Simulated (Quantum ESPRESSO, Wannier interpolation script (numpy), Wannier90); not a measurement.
# 2H ReF2 monolayer: spin Hall conductivity from Wannier functions, part 2 of 3

Aim: the intrinsic spin Hall conductivity of 2H ReF2 monolayer and its change with filling.

Quantum ESPRESSO and Wannier90; PBE, plane waves, spinors with spin–orbit coupling; Wannier interpolation.

So far. Step 3 (Relaxation): Over 5 geometries the lattice constant goes from 2.656 to 2.662 Å and the thickness between the outer atoms from 3.43 to 3.42 Å; the total force ends at 0.0022 eV/Å. Step 4 (The state with spin–orbit coupling): The moments are lost.

## (8) Wannier90

Level of this step: PBE plane-wave DFT on spinors with spin-orbit coupling, PseudoDojo norm-conserving fully relativistic potentials; Wannier functions (Wannier90).

Wannier90 first disentangles the subspace, then fixes the gauge.

File w.win:

```
num_wann = 28
num_bands = 94
exclude_bands = 1-8
dis_win_max = 30.47
dis_froz_max = 1.76
dis_num_iter = 200
dis_conv_tol = 1e-7
dis_mix_ratio = 0.8
num_iter = 200
conv_tol = 1e-6
conv_window = 4
num_print_cycles = 50
guiding_centres = true
spinors = true
spn_formatted = true
write_u_matrices = true
begin projections
f=-0.000000,-0.000000,0.500000:s;d
f=0.333333,0.666667,0.608975:s;p
f=0.333333,0.666667,0.391025:s;p
end projections
begin unit_cell_cart
ang
 2.66164224 0.00000000 0.00000000
 -1.33082112 2.30504979 0.00000000
 0.00000000 0.00000000 15.69000000
end unit_cell_cart
begin atoms_frac
Re -0.00000000 -0.00000000 0.50000000
F 0.33333333 0.66666667 0.60897516
F 0.33333333 0.66666667 0.39102484
end atoms_frac
mp_grid = 6 6 1
begin kpoints
 0.0000000000 0.0000000000 0.0000000000
 0.0000000000 0.1666666667 0.0000000000
 0.0000000000 0.3333333333 0.0000000000
 ... (the rest of the uniform mesh)
end kpoints
```

Run with:

```bash
OMP_NUM_THREADS=1 mpirun -n 4 wannier90.x w > wannier90.out
```

The program printed:

```text
[excerpt: banners, tables of k-points and intermediate centres left out]
                                    SYSTEM
                                    ------
                              Lattice Vectors (Ang)
                    a_1     2.661642   0.000000   0.000000
                    a_2    -1.330821   2.305050   0.000000
                    a_3     0.000000   0.000000  15.690000
                   Unit Cell Volume:      96.26157  (Ang^3)
                        Reciprocal-Space Vectors (Ang^-1)
                    b_1     2.360642   1.362917  -0.000000
                    b_2     0.000000   2.725835   0.000000
                    b_3     0.000000  -0.000000   0.400458
 *----------------------------------------------------------------------------*
 |   Site       Fractional Coordinate          Cartesian Coordinate (Ang)     |
 +----------------------------------------------------------------------------+
 | re   1   0.00000   0.00000   0.50000   |    0.00000   0.00000   7.84500    |
 | f    1   0.33333   0.66667   0.60898   |   -0.00000   1.53670   9.55482    |
 | f    2   0.33333   0.66667   0.39102   |   -0.00000   1.53670   6.13518    |
 *----------------------------------------------------------------------------*
                                ------------
                                K-POINT GRID
                                ------------
             Grid size =  6 x  6 x  1      Total points =   36
 *---------------------------------- MAIN ------------------------------------*
 |  Number of Wannier Functions               :                28             |
 |  Number of Objective Wannier Functions     :                28             |
[... cut ...]
[... further iterations ...]
    100    -0.852E+00     4.9548969954       23.7890569236       6.36  <-- CONV
    150    -0.181E-02     0.0397692457       19.6927896277       6.83  <-- CONV
    200    -0.297E-03     0.0201243871       19.6777662643       7.32  <-- CONV
 Final State
  WF centre and spread    1  ( -1.328061,  0.759112, -7.844975 )     1.28859722
  WF centre and spread    2  ( -1.327770,  0.759129, -7.844982 )     1.28878322
  WF centre and spread    3  (  0.005520, -0.010190,  7.844936 )     0.96632585
  WF centre and spread    4  (  0.006321, -0.010169,  7.844921 )     0.96626798
  WF centre and spread    5  ( -0.000030,  0.028057,  7.844999 )     1.04386666
  WF centre and spread    6  ( -0.000021,  0.028050,  7.844997 )     1.04413012
  WF centre and spread    7  (  0.000002, -0.028629, -7.844979 )     1.04369614
  WF centre and spread    8  (  0.000004, -0.028617, -7.844981 )     1.04399262
  WF centre and spread    9  (  0.001777,  0.171982,  7.844984 )     1.10936721
  WF centre and spread   10  (  0.003857,  0.171856,  7.844985 )     1.10894777
  WF centre and spread   11  ( -0.009228, -0.152367, -7.844953 )     1.11686205
  WF centre and spread   12  ( -0.012417, -0.152372, -7.844959 )     1.11685941
  WF centre and spread   13  (  0.004405,  1.693895, -5.886236 )     0.36514395
  WF centre and spread   14  (  0.004317,  1.693897, -5.886236 )     0.36517444
  WF centre and spread   15  (  0.004882,  1.677346, -6.414533 )     0.37457329
  WF centre and spread   16  (  0.004791,  1.677356, -6.414532 )     0.37465085
  WF centre and spread   17  ( -0.012508,  1.545986, -6.162344 )     0.52054265
  WF centre and spread   18  ( -0.012271,  1.545993, -6.162341 )     0.52058806
  WF centre and spread   19  (  0.003063,  1.228228, -6.146357 )     0.37460689
  WF centre and spread   20  (  0.002999,  1.228216, -6.146355 )     0.37463339
  WF centre and spread   21  (  0.004504,  1.694839,  5.886887 )     0.36522026
  WF centre and spread   22  (  0.004397,  1.694842,  5.886886 )     0.36525331
  WF centre and spread   23  (  0.004991,  1.676352,  6.415014 )     0.37458003
  WF centre and spread   24  (  0.004873,  1.676359,  6.415011 )     0.37466760
  WF centre and spread   25  ( -0.012776,  1.545983,  6.162342 )     0.52054787
  WF centre and spread   26  ( -0.012482,  1.545989,  6.162339 )     0.52059909
  WF centre and spread   27  (  0.003127,  1.228282,  6.145243 )     0.37462636
  WF centre and spread   28  (  0.003049,  1.228272,  6.145240 )     0.37466193
  Sum of centres and spreads ( -2.660686, 26.117679,  0.000021 )    19.67776619
         Spreads (Ang^2)       Omega I      =    16.979971408
        ================       Omega D      =     0.049671029
                               Omega OD     =     2.648123828
    Final Spread (Ang^2)       Omega Total  =    19.677766264
 Writing checkpoint file w.chk... done
 *---------------------------------------------------------------------------*
 |                               PLOTTING                                    |
 *---------------------------------------------------------------------------*
 *===========================================================================*
 *===========================================================================*
 All done: wannier90 exiting
```

Hardware: 4 MPI ranks of Arm Neoverse V1, shared host.

This step gave:

* gauge-invariant spread: 16.98 Å²
* diagonal spread: 0.04967 Å²
* off-diagonal spread: 2.648 Å²
* total spread: 19.68 Å²

## (9) Check of the interpolation

Before any sum the model is held against the path.

File w.win:

```
(the same file with)
geninterp = true
```

Run with:

```bash
OMP_NUM_THREADS=1 postw90.x w > geninterp.out
```

The program printed:

```text
[excerpt: banners, tables of k-points and intermediate centres left out]
                                    SYSTEM
                                    ------
                              Lattice Vectors (Ang)
                    a_1     2.661642   0.000000   0.000000
                    a_2    -1.330821   2.305050   0.000000
                    a_3     0.000000   0.000000  15.690000
                   Unit Cell Volume:      96.26157  (Ang^3)
                        Reciprocal-Space Vectors (Ang^-1)
                    b_1     2.360642   1.362917  -0.000000
                    b_2     0.000000   2.725835   0.000000
                    b_3     0.000000  -0.000000   0.400458
 *----------------------------------------------------------------------------*
 |   Site       Fractional Coordinate          Cartesian Coordinate (Ang)     |
 +----------------------------------------------------------------------------+
 | re   1   0.00000   0.00000   0.50000   |    0.00000   0.00000   7.84500    |
 | f    1   0.33333   0.66667   0.60898   |   -0.00000   1.53670   9.55482    |
 | f    2   0.33333   0.66667   0.39102   |   -0.00000   1.53670   6.13518    |
 *----------------------------------------------------------------------------*
 *-------------------------------- POSTW90 -----------------------------------*
 |  Number of Wannier Functions               :                28             |
 |  Number of electrons per state             :                 1             |
 |  Scissor shift applied to conduction bands :             0.000             |
 |  Number of valence bands                   :       not defined             |
 |  Fermi energy (eV)                         :             0.000             |
 |  Output verbosity (1=low, 5=high)          :                 1             |
[... cut ...]
 *----------------------------------------------------------------------------*
 *----------------------------------------------------------------------------*
 *------------------------Generic Band Interpolation--------------------------*
 |  Compute Properties at given k-points      :                 T             |
 |  Calculate band gradients                  :                 F             |
 |  Write data into a single file             :                 T             |
 *----------------------------------------------------------------------------*
 *---------------------------------- K-MESH ----------------------------------*
 +----------------------------------------------------------------------------+
 |                    Distance to Nearest-Neighbour Shells                    |
 |                    ------------------------------------                    |
 |          Shell             Distance (Ang^-1)          Multiplicity         |
 |          -----             -----------------          ------------         |
 +----------------------------------------------------------------------------+
 | The b-vectors are chosen automatically                                     |
 | The following shells are used:                       1,  2                 |
 +----------------------------------------------------------------------------+
 |                        Shell   # Nearest-Neighbours                        |
 |                        -----   --------------------                        |
 |                          1               2                                 |
 |                          2               6                                 |
 +----------------------------------------------------------------------------+
 | Completeness relation is fully satisfied [Eq. (B1), PRB 56, 12847 (1997)]  |
 +----------------------------------------------------------------------------+
 |                  b_k Vectors (Ang^-1) and Weights (Ang^2)                  |
 |                  ----------------------------------------                  |
 |            No.         b_k(x)      b_k(y)      b_k(z)        w_b           |
 |            ---        --------------------------------     --------        |
 +----------------------------------------------------------------------------+
 |                           b_k Directions (Ang^-1)                          |
 |                           -----------------------                          |
 |            No.           x           y           z                         |
 |            ---        --------------------------------                     |
 +----------------------------------------------------------------------------+
 Reading restart information from file w.chk :
 written on   at 23:24:36 ... done
 *---------------------------------------------------------------------------*
 |                      Generic Band Interpolation routines                  |
 *---------------------------------------------------------------------------*
 |                                All done.                                  |
 *---------------------------------------------------------------------------*
 *===========================================================================*
 *===========================================================================*
 All done: postw90 exiting
```

Wannier model against the run's bands. The electronic bands at the labelled points (eV, zero at the Fermi level; # counts the bands kept):

```tsv
point	#13	#14	#15	#16	#17	#18	#19	#20
Γ	-1.85	-1.85	-1.22	-1.22	0.91	0.91	1.54	1.54
halfway	-1.63	-1.62	0.09	0.10	0.53	0.54	1.48	1.48
M	-0.51	-0.50	1.14	1.14	1.99	2.00	4.25	4.25
halfway	-0.52	-0.32	0.61	0.97	1.15	1.20	1.88	1.94
K	-0.73	-0.63	-0.26	-0.12	0.43	1.04	1.26	1.43
halfway	-2.29	-2.12	0.05	0.10	1.12	1.20	1.56	1.62
Γ	-1.85	-1.85	-1.22	-1.22	0.91	0.91	1.54	1.54
```

The same for DFT:

```tsv
point	#13	#14	#15	#16	#17	#18	#19	#20
Γ	-1.85	-1.85	-1.22	-1.22	0.91	0.91	1.54	1.54
M	-0.51	-0.50	1.14	1.14	1.73	1.73	4.01	4.01
K	-0.73	-0.63	-0.26	-0.12	0.43	1.04	1.26	1.43
Γ	-1.85	-1.85	-1.22	-1.22	0.91	0.91	1.54	1.54
```

Read from the output:

```
miss along the path near the Fermi energy, r.m.s.  : 0.0106 eV
miss along the path near the Fermi energy, largest : 0.0683 eV
```

(Part 2 of 3 ends here.)

[Logs and program files are shortened in this print: banners, set-up blocks, solver, clock and traceback lines can be left out without a mark of their own.]

[Logs are printed without paths, hosts, clocks, repeated set-up lines and the standing remarks that a program may print on its own settings, such as how far it seeks lower states.]

[Hosts, paths, dates, database ids (printed as entryN), source tags and the programs' standing remarks are cut or masked in the printed files.]

[Where a cell is said to come from a database of computed structures, the database is the Materials Project.]

[Lattice constants of own cells that a recipe calls measured were typed without a cited source.]

[This study's Quantum ESPRESSO runs used version 7.5.]
